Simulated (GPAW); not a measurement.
## W chain with one Se atom in line: current against bias, fitted and tested on a withheld row

System: W chain with one Se atom in line, 14 W and 1 Se in the cell. Cell as run: a = 9.000, b = 9.000, c = 33.766 Å, angles 90.0, 90.0, 90.0°, 15 atoms. From the study “Ballistic transport through a W chain with one Se atom in line, cheap and dear”.

Method: GPAW LCAO, PAW setups; Landauer transmission from Green's functions with principal layers (ASE), zero bias; GPAW LCAO, PAW setups; Landauer transmission from Green's functions with principal layers (ASE), zero bias (GPAW 26.7.0). Settings shared by all rows: DZP basis, PBE, grid spacing 0.2 Å, smearing width 0.1 eV, energies (-2, 2, 0.05) eV, broadening 0.0001 eV, 1×1×3 SCF mesh, 10 k-points along the leads, period 11.25 Å, temperature 300 K. The geometry was built from estimated bond lengths and not relaxed, so the numbers describe this model structure. The run had no spin polarisation, so a magnetic state, which chains and small molecules with open shells often have, wasn't tested. Spin-orbit coupling is left out, which matters for the heavy atoms here. The currents use the zero-bias T(E) throughout, which holds only while the bias is small against the distance to the nearest feature.

Current through one cell, from the zero-bias transmission. not self-consistent under bias; the bias window is split evenly.

The table, with one value held back:

| bias (V) | current (μA) |
| --- | --- |
| 0.1 | 13.5 |
| 0.2 | 27.1 |
| 0.5 | 67.4 |
| 1 | 133.0 |
| 1.5 | ? |
| 2 | 256.3 |

Q: Fit the rows given and predict the current at bias = 1.5 V.

**Law.** With a transmission fixed at zero bias and a window split evenly, the current is odd in the bias: the first term is the conductance and the next ones follow the change of the transmission across the window. In symbols, I = c1 V + c3 V³ + c5 V⁵, with current in μA.

**Fit.** Least squares on 5 rows gives c1 = 135.462, c3 = -2.6738 and c5 = 0.21144.

| bias (V) | computed | fit | computed − fit |
| --- | --- | --- | --- |
| 0.1 | 13.5 | 13.54 | -0.04 |
| 0.2 | 27.1 | 27.07 | 0.03 |
| 0.5 | 67.4 | 67.40 | 0.00 |
| 1 | 133.0 | 133.00 | 0.00 |
| 2 | 256.3 | 256.30 | 0.00 |

In this fit the linear term is a conductance of 1.75 G₀ (G₀ = 77.48 μS).

**Prediction.** At bias = 1.5 V the law predicts 195.77 μA. The computed value is 195.9 μA, 0.13 above the prediction (0.1 % of it). The row lies between fitted rows, so this is an interpolation. The miss is 5.4 times the rms residual of the fit, 0.02.

The run (GPAW, transmission, PBE, LCAO, W14Se, 15 atoms, k-mesh 1×1×3, basis dzp, transverse mesh 1×1) took 2.9 min on 1 thread of Arm Neoverse V1, shared host.

[Hosts, paths, dates, database ids (printed as entryN), source tags and the programs' standing remarks are cut or masked in the printed files.]
